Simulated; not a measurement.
## SiC (F-43m): Si_i (6-fold void), q = +4

How does the lattice of SiC (F-43m) respond to Si_i (6-fold void) at charge +4, and which states lie at the filling edge? The model is a cell of 54 host atoms with 1 Si put in.

Main program and level: unnamed code; plane-wave PAW DFT, r2SCAN; relaxation and single points of a defect supercell at fixed charge in a uniform background.

### Step 1. The starting structure

The cell holds 55 atoms: 28 Si and 27 C. Cell: a = 9.242 Å, b = 9.242 Å, c = 9.242 Å, α = 60.0°, β = 60.0°, γ = 60.0°. It derives from SiC (space group F-43m). Nearest the centre at fractional (0.208, 0.208, 0.708): Si55 at 0.00 Å, C6 at 1.81 Å, Si23 at 1.81 Å, Si11 at 1.81 Å, C24 at 1.81 Å, C12 at 1.81 Å, Si29 at 1.81 Å, C22 at 2.83 Å. The cell carries charge +4.

Structure file:

```xyz
55
Lattice="0.0000 6.5349 6.5349 6.5349 0.0000 6.5349 6.5349 6.5349 0.0000" Properties=species:S:1:pos:R:3 pbc="T T T"
Si    0.0000    0.0000    0.0000
C     1.0891    1.0891    1.0891
Si    2.1783    2.1783    0.0000
C     3.2674    3.2674    1.0891
Si    4.3566    4.3566    0.0000
C     5.4457    5.4457    1.0891
Si    2.1783    0.0000    2.1783
C     3.2674    1.0891    3.2674
Si    4.3566    2.1783    2.1783
C     5.4457    3.2674    3.2674
Si    6.5349    4.3566    2.1783
C     7.6240    5.4457    3.2674
Si    4.3566    0.0000    4.3566
C     5.4457    1.0891    5.4457
Si    6.5349    2.1783    4.3566
C     7.6240    3.2674    5.4457
Si    8.7132    4.3566    4.3566
C     9.8023    5.4457    5.4457
Si    0.0000    2.1783    2.1783
C     1.0891    3.2674    3.2674
Si    2.1783    4.3566    2.1783
C     3.2674    5.4457    3.2674
Si    4.3566    6.5349    2.1783
C     5.4457    7.6240    3.2674
Si    2.1783    2.1783    4.3566
C     3.2674    3.2674    5.4457
Si    4.3566    4.3566    4.3566
C     5.4457    5.4457    5.4457
Si    6.5349    6.5349    4.3566
C     7.6240    7.6240    5.4457
Si    4.3566    2.1783    6.5349
C     5.4457    3.2674    7.6240
Si    6.5349    4.3566    6.5349
C     7.6240    5.4457    7.6240
Si    8.7132    6.5349    6.5349
C     9.8023    7.6240    7.6240
Si    0.0000    4.3566    4.3566
C     1.0891    5.4457    5.4457
Si    2.1783    6.5349    4.3566
C     3.2674    7.6240    5.4457
Si    4.3566    8.7132    4.3566
C     5.4457    9.8023    5.4457
Si    2.1783    4.3566    6.5349
C     3.2674    5.4457    7.6240
Si    4.3566    6.5349    6.5349
C     5.4457    7.6240    7.6240
Si    6.5349    8.7132    6.5349
C     7.6240    9.8023    7.6240
Si    4.3566    4.3566    8.7132
C     5.4457    5.4457    9.8023
Si    6.5349    6.5349    8.7132
C     7.6240    7.6240    9.8023
Si    8.7132    8.7132    8.7132
C     9.8023    9.8023    9.8023
Si    5.9903    5.9903    2.7229
```

Screening for the image-charge correction: ε∞ = 7.06, ε0 = 10.43, computed on the host (DFPT, PBEsol, on the r2SCAN cell), and a cell off the functional's own equilibrium shifts the ionic part.

The cell's shortest repeat is 9.2 Å.

### Step 2. Relaxing the atoms, r2SCAN

Each atom starts 0.05 Å or so off its site in a random direction: a symmetric start keeps its symmetry, and would miss off-centre moves and Jahn–Teller distortions. Forces are taken on a 2×2×2 shifted mesh. The cell holds 4 electrons fewer than the neutral one, with a uniform background that keeps it neutral on the whole.

Contents of qp4.relax/input.yaml:

```yaml
crystal:
  lattice:
    - [0.0, 2.17829624, 2.17829624]
    - [2.17829624, 0.0, 2.17829624]
    - [2.17829624, 2.17829624, 0.0]
  atoms:
    - { symbol: Si, position: [0.0, 0.0, 0.0] }
    - { symbol: C, position: [0.25, 0.25, 0.25] }
  supercell: [3, 3, 3]
  defects:
    - { interstitial: { symbol: Si, position: [0.208333, 0.208333, 0.708333] } }
total_charge: 4
basis:
  ecutwfc: 500
  xc_grid: 2
hamiltonian:
  xc: r2scan
  pseudopotentials: { kind: paw, paw: { folder: soft_1 } }
kpoints:
  mp_grid: { grid: [2, 2, 2], shift: [0.5, 0.5, 0.5] }
scf:
  occupations: { method: fixed }
  max_iter: 80
output:
  forces: true
  charged_corrections: { epsilon: 7.06, static_epsilon: 10.43 }
relax:
  f_tol: 0.02
  max_steps: 80
  random_displacement: { amplitude: 0.05, seed: 3417 }
checkpoint:
  write: "../qp4.relax.run"
  compress: false
  write_wavefunctions: true
  write_every: 100000
```

Launch:

```
dft run input.yaml --threads 4 --pin off --max-ram 7536MiB --backend cpu --events-out ev --progress --plain --runs-dir out
```

Numbers of over 12 decimals in the logs are rounded to 6 here.

What it wrote:

```text
[... repeated set-up lines and file paths are left out, and long positions are rounded to six places ...]
Engine: dft, x86_64-unknown-linux-gnu
Pseudopotentials: kind: paw
Pseudopotential: Si, paw, valence charge 4, recommended cutoff 500 eV (meta_gga), soft_1/Si.paw
Pseudopotential: C, paw, valence charge 4, recommended cutoff 500 eV (meta_gga), soft_1/C.paw
Functional definition: r2SCAN
  parameter k0 = 0.174
  parameter k1 = 0.065
  parameter a1 = 4.9479
  exchange = r2scan_x(k0 = k0, k1 = k1, a1 = a1)
  correlation = r2scan_c
Crystal: 55 atoms, lattice volume = 558.142 Å³
Basis set: ecut = 500 eV, 14163 PW (Γ), exchange–correlation on 144×144×144 points (8 copies of the dense FFT grid, shifted against one another)
Bands: 163, of which v1, the nominal top of the filled ones, is band 108 counted from 1 (107 counted from 0)
Symmetry: 1 space group operations
k-points: 4 of 8 (time reversal used)
Non-local potential: Si, projectors of the file, l = 0: 2, l = 1: 2, l = 2: 1
Non-local potential: C, projectors of the file, l = 0: 2, l = 1: 2, l = 2: 1
PAW form: soft (Blöchl's): semilocal exchange-correlation on the pseudo side does not see the compensation charge
PAW frozen core: Si, regenerated for the run's functional (the file was generated under x = pbe(κ = 0.804, μ = 0.219515), c = pbe(β = 0.066725))
PAW frozen core: C, regenerated for the run's functional (the file was generated under x = pbe(κ = 0.804, μ = 0.219515), c = pbe(β = 0.066725))
PAW one-centre angular grid: Si, 302 points (default); XC on 160 Gauss nodes
PAW one-centre angular grid: C, 302 points (default); XC on 219 of its mesh's 2255 points in the sphere
Initial density: superposition of atomic densities (chi_scale 0.1, normalization cell, long waves kept (reshape's long-wave potential 0.08 eV rms))
Initial wavefunctions: pseudopotential atomic-orbital guess
Functional: x = r2scan, c = r2scan; τ floored in thin density (d = 2e-4 eV/Å³)
SCF iter   1: F=—  HF=-24761.656652 eV  |F-HF|=—  |Δ(HF+E_count)|=         —  Δρ=1.39e-1  dr2=1.36e2  dr2_τ=1.40e1  ethr=3.10e-3  ⟨swp⟩=5.0  Hψ=2289  notcnv=0  defer=206
preconditioner: auto → Resta (q_TF=auto, 2.329 Å⁻¹)  ε∞=3.9  [insulator: Δε(μ)=0.523 eV  Ē_g=13.507 eV  n_scr=112 (ndim 8)  ℏωp=23.1 eV  f_vac=0.000  ε∞_Penn≈3.9]
SCF iter   2: F=—  HF=-24727.300367 eV  |F-HF|=—  |Δ(HF+E_count)|=    3.44e1  Δρ=5.13e-2  dr2=1.74e1  dr2_τ=1.76e0  ethr=3.10e-3  ⟨swp⟩=3.2  Hψ=1471  notcnv=0  defer=208
SCF iter   3: F=—  HF=-24727.822176 eV  |F-HF|=—  |Δ(HF+E_count)|=   5.22e-1  Δρ=2.48e-2  dr2=5.75e0  dr2_τ=1.93e-1  ethr=3.10e-3  ⟨swp⟩=3.2  Hψ=1159  notcnv=0  defer=211
SCF iter   4: F=—  HF=-24727.460690 eV  |F-HF|=—  |Δ(HF+E_count)|=   3.61e-1  Δρ=1.13e-2  dr2=4.99e-1  dr2_τ=1.63e-2  ethr=2.66e-3  ⟨swp⟩=4.0  Hψ=797  notcnv=0  defer=208
SCF iter   5: F=—  HF=-24727.554952 eV  |F-HF|=—  |Δ(HF+E_count)|=   9.43e-2  Δρ=2.43e-3  dr2=8.90e-2  dr2_τ=3.04e-3  ethr=2.31e-4  ⟨swp⟩=3.8  Hψ=1132  notcnv=0  defer=211
SCF iter   6: F=—  HF=-24727.545007 eV  |F-HF|=—  |Δ(HF+E_count)|=   9.95e-3  Δρ=7.08e-4  dr2=4.38e-3  dr2_τ=3.06e-4  ethr=4.12e-5  ⟨swp⟩=3.8  Hψ=770  notcnv=0  defer=212
SCF iter   7: F=—  HF=-24727.544691 eV  |F-HF|=—  |Δ(HF+E_count)|=   3.15e-4  Δρ=2.13e-4  dr2=2.49e-4  dr2_τ=2.26e-5  ethr=2.03e-6  ⟨swp⟩=2.8  Hψ=1064  notcnv=0  defer=212
SCF iter   8: F=—  HF=-24727.544759 eV  |F-HF|=—  |Δ(HF+E_count)|=   6.83e-5  Δρ=8.21e-5  dr2=8.58e-5  dr2_τ=4.01e-6  ethr=1.15e-7  ⟨swp⟩=2.2  Hψ=840  notcnv=0  defer=212
SCF iter   9: F=-24727.544746 eV  HF=-24727.544752 eV  |F-HF|=6.37e-6  |Δ(HF+E_count)|=   7.28e-6  Δρ=2.45e-5  dr2=8.40e-6  dr2_τ=3.33e-7  ethr=4.63e-9  ⟨swp⟩=3.2  Hψ=2359  notcnv=0
SCF 1 converged in 9 iterations: F = -24727.544746 eV  dr2 = 8.40e-6
  greatest PAW one-centre occupation: 0.730 electrons in one spin orbital (limit 2), on the Si atom at site 54 (counted from 0), in its partial waves of l = 0
relax step   1: F+E_penalty+E_count = -24727.54474574 eV  Δ(F+E_penalty+E_count) = +0.000e0 eV  max|allowed force component| = 1.966e1 eV/Å  Δτ_max = 0.0000 Å  (9 SCF iters, dr2 threshold 1.00e-5 eV, accepted)
[... the SCF cycles and remarks between the steps are left out from here to the last step ...]
relax step   2: F+E_penalty+E_count = -24736.94240068 eV  Δ(F+E_penalty+E_count) = -9.398e0 eV  max|allowed force component| = 7.744e0 eV/Å  Δτ_max = 0.1971 Å  (6 SCF iters, dr2 threshold 1.00e-4 eV, accepted)
relax step   3: F+E_penalty+E_count = -24739.83973988 eV  Δ(F+E_penalty+E_count) = -2.897e0 eV  max|allowed force component| = 1.754e0 eV/Å  Δτ_max = 0.1714 Å  (6 SCF iters, dr2 threshold 1.00e-4 eV, accepted)
relax step   4: F+E_penalty+E_count = -24740.63066353 eV  Δ(F+E_penalty+E_count) = -7.909e-1 eV  max|allowed force component| = 1.981e0 eV/Å  Δτ_max = 0.2000 Å  (5 SCF iters, dr2 threshold 1.00e-4 eV, accepted)
relax step   5: F+E_penalty+E_count = -24741.46315655 eV  Δ(F+E_penalty+E_count) = -8.325e-1 eV  max|allowed force component| = 2.030e0 eV/Å  Δτ_max = 0.2000 Å  (5 SCF iters, dr2 threshold 1.00e-4 eV, accepted)
relax step   6: F+E_penalty+E_count = -24742.03031333 eV  Δ(F+E_penalty+E_count) = -5.672e-1 eV  max|allowed force component| = 1.803e0 eV/Å  Δτ_max = 0.1282 Å  (5 SCF iters, dr2 threshold 1.00e-4 eV, accepted)
relax step   7: F+E_penalty+E_count = -24742.72327450 eV  Δ(F+E_penalty+E_count) = -6.930e-1 eV  max|allowed force component| = 7.536e-1 eV/Å  Δτ_max = 0.2000 Å  (5 SCF iters, dr2 threshold 1.00e-4 eV, accepted)
relax step   8: F+E_penalty+E_count = -24742.80937847 eV  Δ(F+E_penalty+E_count) = -8.610e-2 eV  max|allowed force component| = 1.197e-2 eV/Å  Δτ_max = 0.0832 Å  (4 SCF iters, dr2 threshold 9.92e-5 eV, accepted)
iter 1 solved again at ethr=4.82e-9 eV; its pass at ethr=3.10e-3 eV (dr2=1.04e-5 eV) is discarded
SCF iter   1: F=—  HF=-24742.809375 eV  |F-HF|=—  |Δ(HF+E_count)|=         —  Δρ=5.05e-5  dr2=1.04e-5  dr2_τ=1.31e-6  ethr=4.82e-9  ⟨swp⟩=1.0  Hψ=1536  notcnv=0  defer=211
SCF iter   2: F=—  HF=-24742.809378 eV  |F-HF|=—  |Δ(HF+E_count)|=   3.29e-6  Δρ=2.97e-5  dr2=3.24e-6  dr2_τ=9.81e-8  ethr=4.82e-9  ⟨swp⟩=2.5  Hψ=890  notcnv=0  defer=211
SCF iter   3: F=—  HF=-24742.809381 eV  |F-HF|=—  |Δ(HF+E_count)|=   2.66e-6  Δρ=6.72e-6  dr2=2.17e-7  dr2_τ=3.63e-8  ethr=1.50e-9  ⟨swp⟩=2.0  Hψ=874  notcnv=0  defer=211
SCF iter   4: F=-24742.809381 eV  HF=-24742.809381 eV  |F-HF|=1.28e-9  |Δ(HF+E_count)|=   1.30e-7  Δρ=8.85e-7  dr2=3.62e-9  dr2_τ=1.68e-10  ethr=4.63e-11  ⟨swp⟩=5.0  Hψ=2159  notcnv=0
SCF 9 converged in 4 iterations: F = -24742.809381 eV  dr2 = 3.62e-9
relax step   9: F+E_penalty+E_count = -24742.80938127 eV  Δ(F+E_penalty+E_count) = -2.801e-6 eV  max|allowed force component| = 1.229e-2 eV/Å  Δτ_max = 0.0000 Å  (4 SCF iters, accepted)
NSCF: frozen V_eff on 4 k-points
the band table was solved once a step of the walk had ended and its energy, with any forces and stress, was formed, with the checks that follow a solve (3797 applications of the Hamiltonian). They found nothing against the state; [...]
iter 1 solved again at ethr=1.68e-12 eV; its pass at ethr=3.10e-3 eV (dr2=3.63e-9 eV) is discarded
SCF iter   1: F=—  HF=-24742.809381 eV  |F-HF|=—  |Δ(HF+E_count)|=         —  Δρ=8.86e-7  dr2=3.62e-9  dr2_τ=1.68e-10  ethr=1.68e-12  ⟨swp⟩=2.8  Hψ=2338  notcnv=0
SCF iter   2: F=-24742.809381 eV  HF=-24742.809381 eV  |F-HF|=6.77e-10  |Δ(HF+E_count)|=   1.19e-9  Δρ=5.24e-7  dr2=1.21e-9  dr2_τ=2.27e-11  ethr=1.68e-12  ⟨swp⟩=3.0  Hψ=1277  notcnv=0
SCF 10 converged in 2 iterations: F = -24742.809381 eV  dr2 = 1.21e-9
NSCF: frozen V_eff on 4 k-points
the band table was solved once a step of the walk had ended and its energy, with any forces and stress, was formed, with the checks that follow a solve (2445 applications of the Hamiltonian). They found nothing against the state; [...]
SCF converged after 2 iterations
Free energy (F): -24742.809381 eV
Harris-Foulkes:  -24742.809381 eV  (|F-HF|=6.77e-10)
Internal energy: -24742.809381 eV  (E = F + TS)
E sigma→0 (E₀):  -24742.809381 eV
Fermi energy:    9.546957 eV
--- Per-component energies (eV) ---
  E_band       = 722.021370
  E_kinetic    = 3612.013803
  E_local      = -2557.888601  (includes V_loc(G=0)·N_el)
  E_nonlocal   = 1196.300361
  E_hartree    = 880.298971
  E_xc         = -2757.493345
  E_vxc        = -3183.986436  (∫ρ·V_xc dr)
  E_paw        = -17253.690795  (= ΣΔE_a)
  E_vpaw       = -252.510892  (= ΣTr[D̂ρ^β])
  E_aug_tail   = 0.000408  (compensation charges beyond the density's cutoff)
  E_vtau       = 147.494796  (kinetic-family band-sum trace: ∫τ·v_τ [+ j·A + Jᵃ·Aᵃ] dr)
  E_ewald      = -7859.541160
  E_core_change = -2.809022  (= ΣΔE_core)
  E_smearing   = -0.000000  (= −TS)
  E_closure    = 0.000000  (closes the sum)
  E_deformation_potential = 74.114485  (in the stress; not in F)
  Σ components = -24742.809381   (vs F -24742.809381, Δ=0.00e0)
--- Forces (eV/Å), atoms counted from 1 ---
  atom   1  Si    -0.00742331    -0.00466276    -0.00467854
  atom   2  C     -0.00801408    -0.00755580     0.00644102
  [... 3 atoms left out ...]
  atom   6  C      0.00188842     0.00498600     0.00532275
  [... 3 atoms left out ...]
  atom  10  C      0.00176695     0.00090351     0.00032471
  atom  11  Si     0.00331721    -0.00146432    -0.00541301
  atom  12  C     -0.00777801     0.00037171    -0.00351614
  [... 9 atoms left out ...]
  atom  22  C     -0.00043725    -0.00129821     0.00027300
  atom  23  Si     0.00227705     0.00832959    -0.00221445
  atom  24  C      0.00433439    -0.00597547    -0.00430145
  [... 4 atoms left out ...]
  atom  29  Si     0.00252426     0.00272226    -0.00138545
  [... 25 atoms left out ...]
  atom  55  Si     0.00798867     0.01241117    -0.00613031
  max |Σ_I F_I| component: 7.61e-3 eV/Å
--- Charged-cell corrections in eV (Makov–Payne, q = +4.000 e, ε = 10.430) ---
  F (periodic)     = -24742.809381  (uncorrected; the corrections below are reported, never added to it)
  E_corr1          = +3.874499  (monopole, q²α_M/2εL)
  F Makov-Payne    = -24738.934882  (F + E_corr1; no measured alignment; for a localised charge, not one spread in a band: unchecked)
  no potential alignment in this run, which stands beside a crystal: run the host's input off dft write-host-input, and read the two finished runs by dft place-levels (neither reads a slab, a wire or a sheet, whose cell leaves a vacuum)
--- Band table (eV) ---
  k-point 0: bands = ["-7.4941", "-5.8729", "-5.1201", "-4.9450", [... 155 left out ...] "18.1891", "18.4980", "18.4984", "18.6409"]
  k-point 1: bands = ["-7.4419", "-5.8525", "-5.4937", "-5.1524", [... 155 left out ...] "18.2133", "18.2826", "18.3146", "18.3490"]
  [... further k-points left out ...]
--- Relaxed structure (9 steps of the walk, 9 accepted, 0 SCFs on fresh bases) ---
  F+E_penalty+E_count = -24742.80938127 eV   max|allowed force component| = 1.229e-2 eV/Å
  atoms:
    - { symbol: Si, position: [-0.014429, -0.014357, 0.012383] }
    - { symbol: C, position: [0.086626, 0.086701, 0.073079] }
    [... 3 atoms left out ...]
    - { symbol: C, position: [0.086556, 0.086661, 0.749558] }
    [... 3 atoms left out ...]
    - { symbol: C, position: [0.085227, 0.419101, 0.409656] }
    - { symbol: Si, position: [-0.014470, 0.349442, 0.648510] }
    - { symbol: C, position: [0.086626, 0.410190, 0.749616] }
    [... 9 atoms left out ...]
    - { symbol: C, position: [0.419046, 0.085271, 0.409664] }
    - { symbol: Si, position: [0.349329, -0.014414, 0.648507] }
    - { symbol: C, position: [0.410119, 0.086683, 0.749586] }
    [... 4 atoms left out ...]
    - { symbol: Si, position: [0.349486, 0.349536, 0.648546] }
    [... 25 atoms left out ...]
    - { symbol: Si, position: [0.167536, 0.167617, 0.830346] }
```

Wall time 1.7 min (4 threads of Intel Xeon Gold 6455B (Sapphire Rapids), shared host); peak memory 2.8 GiB; 5.9 min of CPU time.

Step by step:

```
step  energy less that of the first step (eV)  largest force component (eV/Å)
   1                                   0.0000                         19.6567
   2                                  -9.3977                          7.7443
   3                                 -12.2950                          1.7542
   4                                 -13.0859                          1.9806
   5                                 -13.9184                          2.0304
   6                                 -14.4856                          1.8032
   7                                 -15.1785                          0.7536
   8                                 -15.2646                          0.0120
   9                                 -15.2646                          0.0123
```

The atoms that moved most (Å, from the sites as typed, ahead of the random displacement, the mean shift of all atoms taken out):

```
atom      dx      dy      dz  length
Si55   0.534   0.534  -0.534   0.925
Si29  -0.010  -0.009   0.210   0.211
Si23  -0.210  -0.011   0.009   0.210
Si11  -0.010  -0.210   0.009   0.210
 Si7   0.190  -0.009   0.010   0.190
Si19  -0.009   0.190   0.010   0.190
 Si1  -0.010  -0.010  -0.189   0.190
  C2  -0.042  -0.042   0.042   0.073
```

The largest force component ends at 0.0123 eV/Å, within the tolerance of 0.02 eV/Å. The energy fell by 15.26 eV, counted from the randomly displaced start.

Neighbours of Si55 at the end:

```
atom  distance (Å)
 C12         1.830
 C24         1.830
  C6         1.832
  C2         1.832
Si11         2.378
Si29         2.378
Si23         2.378
 Si7         2.378
 Si1         2.378
Si19         2.378
```

Among the atoms that came to bonding distance: Si1–Si55 2.38 Å (from 2.83); C2–Si55 1.83 Å (from 2.83); Si7–Si55 2.38 Å (from 2.83).

(Part 1 of 2 ends here.)

[Logs are printed without paths, hosts, clocks, repeated set-up lines and the standing remarks that a program may print on its own settings, such as how far it seeks lower states.]

[Hosts, paths, dates, database ids (printed as entryN), source tags and the programs' standing remarks are cut or masked in the printed files.]

[A defect's name tells the site on which it was built; relaxed atoms can leave that site.]

[For some hosts the program warned that the k-mesh of the response run may be too coarse for force constants and the static dielectric constant; such warnings are not shown here.]
